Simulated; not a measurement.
# La on Ag(111): change of the work function

Wanted: Δφ(θ) for La/Ag(111), starting from the fcc site.

Calculated with an electronic-structure code; plane-wave DFT, PBE, built-in PAW.

Most raw output is cut from this account.

**1. The structure**

The cell holds 4 atoms: 4 Ag. Its edges and angles: a = 2.892 Å, b = 2.892 Å, c = 25.084 Å, α = 90.0°, β = 90.0°, γ = 60.0°. Vacuum lies along c.

**2. The clean slab**

The bare slab comes first, as the zero from which every change is counted. The two lowest layers are held at bulk places and the upper ones relax. The dipole correction removes the false field that a one-sided slab makes across the periodic vacuum, so each face gets a flat vacuum level of its own.

Input file input.yaml:

```yaml
crystal:
  lattice:
    - [2.8920667351, 0.0, 0.0]
    - [1.4460333675, 2.504603262, 0.0]
    - [0.0, 0.0, 25.084087803]
  atoms:
    - { symbol: Ag, position: [0.0, 0.0, 0.3587931947] }
    - { symbol: Ag, position: [0.3333333333, 0.3333333333, 0.4529310649] }
    - { symbol: Ag, position: [0.6666666667, 0.6666666667, 0.5470689351] }
    - { symbol: Ag, position: [0.0, 0.0, 0.6412068053] }
kpoints:
  mp_grid: { grid: [12, 12, 1] }
hamiltonian:
  xc: pbe
scf:
  occupations: { method: fermi_dirac, width: 0.1 }
  convergence: { dr2_threshold: 1.0e-08 }
efield:
  axis: 3
  dipole_correction: true
  ramp_position: 0.97
  ramp_width: 0.06
relax:
  f_tol: 0.02
  max_steps: 60
  constraints: [{ sites: [0, 1] }]
output:
  write_potential: true
  write_density: true
  volumetric_format: npy
```

Launch:

```
$ dft run input.yaml --threads 4 --pin off --max-ram 16384MiB --backend cpu --events-out ev --progress --plain --runs-dir out
```

It took 12 s on 4 threads of Arm Neoverse V1, shared host; peak memory 0.51 GiB.

Step by step:

| step | energy less that of the first step (eV) | largest force component (eV/Å) |
| --- | --- | --- |
| 1 | 0.0000 | 0.1394 |
| 2 | -0.0033 | 0.0588 |
| 3 | -0.0046 | 0.0035 |

Forces are held to the 6 operations that the run works with; a distortion that breaks them can't arise in this run.

The atoms that moved most (Å):

| atom | dx | dy | dz | length |
| --- | --- | --- | --- | --- |
| Ag4 | 0.000 | 0.000 | 0.077 | 0.077 |
| Ag3 | 0.000 | 0.000 | 0.027 | 0.027 |

The relaxed structure:

```cif
data_structure
_symmetry_space_group_name_H-M 'P 1'
_symmetry_Int_Tables_number 1
_cell_length_a 2.8921
_cell_length_b 2.8921
_cell_length_c 25.0841
_cell_angle_alpha 90.000
_cell_angle_beta 90.000
_cell_angle_gamma 60.000
_cell_volume 181.70
loop_
_atom_site_label
_atom_site_type_symbol
_atom_site_fract_x
_atom_site_fract_y
_atom_site_fract_z
_atom_site_occupancy
Ag1 Ag 0.00000 0.00000 0.35879 1
Ag2 Ag 0.33333 0.33333 0.45293 1
Ag3 Ag 0.66667 0.66667 0.54816 1
Ag4 Ag 0.00000 0.00000 0.64428 1
```

Numbers from this step:

| Quantity | Value |
| --- | --- |
| energy at zero smearing | -30361.5275 eV |
| work function, upper face | 4.469 eV |
| dipole along the normal | -8.00e-4 e·Å |

Running mean over 2.361 Å of the planar mean; the ramp of the sawtooth is left out. The electron's electrostatic potential energy less the Fermi level by z:

| z (Å) | electron's electrostatic potential energy less the Fermi level (eV) |
| --- | --- |
| 4 | 4.45 |
| 5 | 4.44 |
| 6 | 4.38 |
| 7 | 3.48 |
| 8 | -2.25 |
| 9 | -5.85 |
| 10 | -6.03 |
| 11 | -6.05 |
| 12 | -5.92 |
| 13 | -5.89 |
| 14 | -5.97 |
| 15 | -5.68 |
| 16 | -5.86 |
| 17 | -3.28 |
| 18 | 2.97 |
| 19 | 4.36 |
| 20 | 4.46 |
| 21 | 4.47 |
| 22 | 4.47 |

The relaxation took 3 steps and lowered the energy by 0.0046 eV; the largest force on the free atoms ends at 0.0035 eV/Å.

The work function of the upper face is 4.47 eV.

**3. Adsorbate added, k-mesh 4×4×1, coverage 0.111 ML**

System of this step: La/Ag(111). The cell holds 37 atoms: 36 Ag and 1 La. Its edges and angles: a = 8.676 Å, b = 8.676 Å, c = 28.379 Å, α = 90.0°, β = 90.0°, γ = 60.0°. Vacuum lies along c.

The clean slab as it ended is repeated in the plane and the adsorbate is set on one face; the cell's size fixes the coverage, and the k-mesh shrinks with it to keep the sampling density about even. Adsorbate and upper layers relax, since the dipole depends on the height.

Input file input.yaml:

```yaml
crystal:
  lattice:
    - [8.6762002052, 1.0e-10, 0.0]
    - [4.3381001025, 7.5138097861, 0.0]
    - [0.0, 0.0, 28.3794641665]
  atoms:
    - { symbol: Ag, position: [0.0, 0.0, 0.3171307234] }
    - { symbol: Ag, position: [0.1111111111, 0.1111111111, 0.40033746] }
    - { symbol: Ag, position: [0.2222222222, 0.2222222222, 0.4845067879] }
    - { symbol: Ag, position: [0.0, 0.0, 0.5694695701] }
    - { symbol: Ag, position: [0.0, 0.3333333333, 0.3171307234] }
    - { symbol: Ag, position: [0.1111111111, 0.4444444444, 0.40033746] }
    - { symbol: Ag, position: [0.2222222222, 0.5555555556, 0.4845067879] }
    - { symbol: Ag, position: [0.0, 0.3333333333, 0.5694695701] }
    - { symbol: Ag, position: [0.0, 0.6666666667, 0.3171307234] }
    - { symbol: Ag, position: [0.1111111111, 0.7777777778, 0.40033746] }
    - { symbol: Ag, position: [0.2222222222, 0.8888888889, 0.4845067879] }
    - { symbol: Ag, position: [0.0, 0.6666666667, 0.5694695701] }
    - { symbol: Ag, position: [0.3333333333, 0.0, 0.3171307234] }
    - { symbol: Ag, position: [0.4444444444, 0.1111111111, 0.40033746] }
    - { symbol: Ag, position: [0.5555555556, 0.2222222222, 0.4845067879] }
    - { symbol: Ag, position: [0.3333333333, 0.0, 0.5694695701] }
    - { symbol: Ag, position: [0.3333333333, 0.3333333333, 0.3171307234] }
    - { symbol: Ag, position: [0.4444444444, 0.4444444444, 0.40033746] }
    - { symbol: Ag, position: [0.5555555556, 0.5555555556, 0.4845067879] }
    - { symbol: Ag, position: [0.3333333333, 0.3333333333, 0.5694695701] }
    - { symbol: Ag, position: [0.3333333333, 0.6666666667, 0.3171307234] }
    - { symbol: Ag, position: [0.4444444444, 0.7777777778, 0.40033746] }
    - { symbol: Ag, position: [0.5555555556, 0.8888888889, 0.4845067879] }
    - { symbol: Ag, position: [0.3333333333, 0.6666666667, 0.5694695701] }
    - { symbol: Ag, position: [0.6666666667, 0.0, 0.3171307234] }
    - { symbol: Ag, position: [0.7777777778, 0.1111111111, 0.40033746] }
    - { symbol: Ag, position: [0.8888888889, 0.2222222222, 0.4845067879] }
    - { symbol: Ag, position: [0.6666666667, 0.0, 0.5694695701] }
    - { symbol: Ag, position: [0.6666666667, 0.3333333333, 0.3171307234] }
    - { symbol: Ag, position: [0.7777777778, 0.4444444444, 0.40033746] }
    - { symbol: Ag, position: [0.8888888889, 0.5555555556, 0.4845067879] }
    - { symbol: Ag, position: [0.6666666667, 0.3333333333, 0.5694695701] }
    - { symbol: Ag, position: [0.6666666667, 0.6666666667, 0.3171307234] }
    - { symbol: Ag, position: [0.7777777778, 0.7777777778, 0.40033746] }
    - { symbol: Ag, position: [0.8888888889, 0.8888888889, 0.4845067879] }
    - { symbol: Ag, position: [0.6666666667, 0.6666666667, 0.5694695701] }
    - { symbol: La, position: [0.1111111111, 0.1111111111, 0.6828692766] }
kpoints:
  mp_grid: { grid: [4, 4, 1] }
hamiltonian:
  xc: pbe
scf:
  occupations: { method: fermi_dirac, width: 0.1 }
  convergence: { dr2_threshold: 1.0e-08 }
efield:
  axis: 3
  dipole_correction: true
  ramp_position: 0.97
  ramp_width: 0.06
relax:
  f_tol: 0.02
  max_steps: 60
  constraints:
    - { sites: [0, 1, 4, 5, 8, 9, 12, 13, 16, 17, 20, 21, 24, 25, 28, 29, 32, 33] }
output:
  write_potential: true
  write_density: true
  volumetric_format: npy
```

Elapsed: 30 min, on 4 threads; peak memory 10 GiB.

Relaxation path:

| step | energy less that of the first step (eV) | largest force component (eV/Å) |
| --- | --- | --- |
| 1 | 0.0000 | 1.7917 |
| 2 | -0.3832 | 1.7968 |
| 3 | -0.7555 | 1.5386 |
| 4 | -1.0218 | 0.9169 |
| 5 | -1.1687 | 0.5689 |
| 6 | -1.2112 | 0.0771 |
| 7 | -1.2158 | 0.0375 |
| 8 | -1.2160 | 0.0030 |

The run keeps the 6 symmetry operations that it works with, so distortions that break them were not tested.

The atoms that moved most (Å):

| atom | dx | dy | dz | length |
| --- | --- | --- | --- | --- |
| La37 | 0.000 | 0.000 | -0.960 | 0.960 |
| Ag20 | -0.021 | -0.012 | 0.117 | 0.120 |
| Ag24 | 0.000 | 0.024 | 0.117 | 0.120 |
| Ag32 | 0.021 | -0.012 | 0.117 | 0.120 |
| Ag8 | 0.000 | 0.068 | -0.081 | 0.106 |
| Ag4 | -0.059 | -0.034 | -0.081 | 0.106 |
| Ag16 | 0.059 | -0.034 | -0.081 | 0.106 |
| Ag28 | 0.000 | 0.001 | 0.066 | 0.066 |

The relaxed structure:

```cif
data_structure
_symmetry_space_group_name_H-M 'P 1'
_symmetry_Int_Tables_number 1
_cell_length_a 8.6762
_cell_length_b 8.6762
_cell_length_c 28.3795
_cell_angle_alpha 90.000
_cell_angle_beta 90.000
_cell_angle_gamma 60.000
_cell_volume 1850.09
loop_
_atom_site_label
_atom_site_type_symbol
_atom_site_fract_x
_atom_site_fract_y
_atom_site_fract_z
_atom_site_occupancy
Ag1 Ag 0.00000 0.00000 0.31713 1
Ag2 Ag 0.11111 0.11111 0.40034 1
Ag3 Ag 0.22277 0.22277 0.48382 1
Ag4 Ag 0.99546 0.99546 0.56661 1
Ag5 Ag 0.00000 0.33333 0.31713 1
Ag6 Ag 0.11111 0.44444 0.40034 1
Ag7 Ag 0.22325 0.55504 0.48649 1
Ag8 Ag 0.99546 0.34242 0.56661 1
Ag9 Ag 0.00000 0.66667 0.31713 1
Ag10 Ag 0.11111 0.77778 0.40034 1
Ag11 Ag 0.22277 0.88778 0.48382 1
Ag12 Ag 0.00015 0.66659 0.57179 1
Ag13 Ag 0.33333 0.00000 0.31713 1
Ag14 Ag 0.44444 0.11111 0.40034 1
Ag15 Ag 0.55504 0.22325 0.48649 1
Ag16 Ag 0.34242 0.99546 0.56661 1
Ag17 Ag 0.33333 0.33333 0.31713 1
Ag18 Ag 0.44444 0.44444 0.40034 1
Ag19 Ag 0.55504 0.55504 0.48649 1
Ag20 Ag 0.33171 0.33171 0.57360 1
Ag21 Ag 0.33333 0.66667 0.31713 1
Ag22 Ag 0.44444 0.77778 0.40034 1
Ag23 Ag 0.55822 0.88755 0.48377 1
Ag24 Ag 0.33171 0.66992 0.57360 1
Ag25 Ag 0.66667 0.00000 0.31713 1
Ag26 Ag 0.77778 0.11111 0.40034 1
Ag27 Ag 0.88778 0.22277 0.48382 1
Ag28 Ag 0.66659 0.00015 0.57179 1
Ag29 Ag 0.66667 0.33333 0.31713 1
Ag30 Ag 0.77778 0.44444 0.40034 1
Ag31 Ag 0.88755 0.55822 0.48377 1
Ag32 Ag 0.66992 0.33171 0.57360 1
Ag33 Ag 0.66667 0.66667 0.31713 1
Ag34 Ag 0.77778 0.77778 0.40034 1
Ag35 Ag 0.88755 0.88755 0.48377 1
Ag36 Ag 0.66659 0.66659 0.57179 1
La37 La 0.11111 0.11111 0.64905 1
```

Numbers from this step:

```yaml
energy_at_zero_smearing: -279502.9333 eV
work_function_upper_face: 2.400 eV
work_function_lower_face: 4.414 eV
dipole_along_the_normal: 0.7257 e·Å
step_between_the_vacuum_levels: -2.014 eV
```

Running mean over 2.361 Å of the planar mean; the ramp of the sawtooth is left out. Table of electron's electrostatic potential energy less the Fermi level by z:

z (Å), electron's electrostatic potential energy less the Fermi level (eV) and a bar from the least value:
```
      3.5       4.41 ##############################
      4.0       4.41 ##############################
      4.5       4.41 ##############################
      5.0       4.41 ##############################
      5.5       4.39 ##############################
      6.0       4.34 ##############################
      6.5       4.16 #############################
      7.0       3.45 ###########################
      7.5       1.17 #####################
      8.0      -2.27 ###########
      8.5      -4.94 ###
      9.0      -5.86 #
      9.5      -6.01 
     10.0      -6.04 
     10.5      -6.06 
     11.0      -6.08 
     11.5      -6.04 
     12.0      -5.91 
     12.5      -5.80 #
     13.0      -5.83 #
     13.5      -5.94 
     14.0      -5.92 
     14.5      -5.65 #
     15.0      -5.49 ##
     15.5      -5.63 #
     16.0      -5.89 #
     16.5      -5.74 #
     17.0      -4.42 #####
     17.5      -1.92 ############
     18.0       0.14 ##################
     18.5       0.82 ####################
     19.0       0.97 ####################
     19.5       1.32 #####################
     20.0       1.79 ######################
     20.5       2.15 ########################
     21.0       2.30 ########################
     21.5       2.36 ########################
     22.0       2.38 ########################
     22.5       2.39 ########################
     23.0       2.40 ########################
     23.5       2.40 ########################
     24.0       2.40 ########################
     24.5       2.40 ########################
     25.0       2.40 ########################
```

The relaxation took 8 steps and lowered the energy by 1.2 eV; the largest force on the free atoms ends at 0.0030 eV/Å.

The covered face has 2.40 eV, -2.07 eV against the clean one; the bare back face has moved by -0.03 eV, a measure of how thin the slab is.

(Continued in part 2 of 2.)

[Logs are printed without paths, hosts, clocks, repeated set-up lines and the standing remarks that a program may print on its own settings, such as how far it seeks lower states.]

[Hosts, paths, dates, database ids (printed as entryN), source tags and the programs' standing remarks are cut or masked in the printed files.]

[Maps of the electrostatic potential energy from the program leave out the sawtooth potential of an applied field or a dipole correction, so their vacuum need not be flat; planar profiles and work functions include it.]
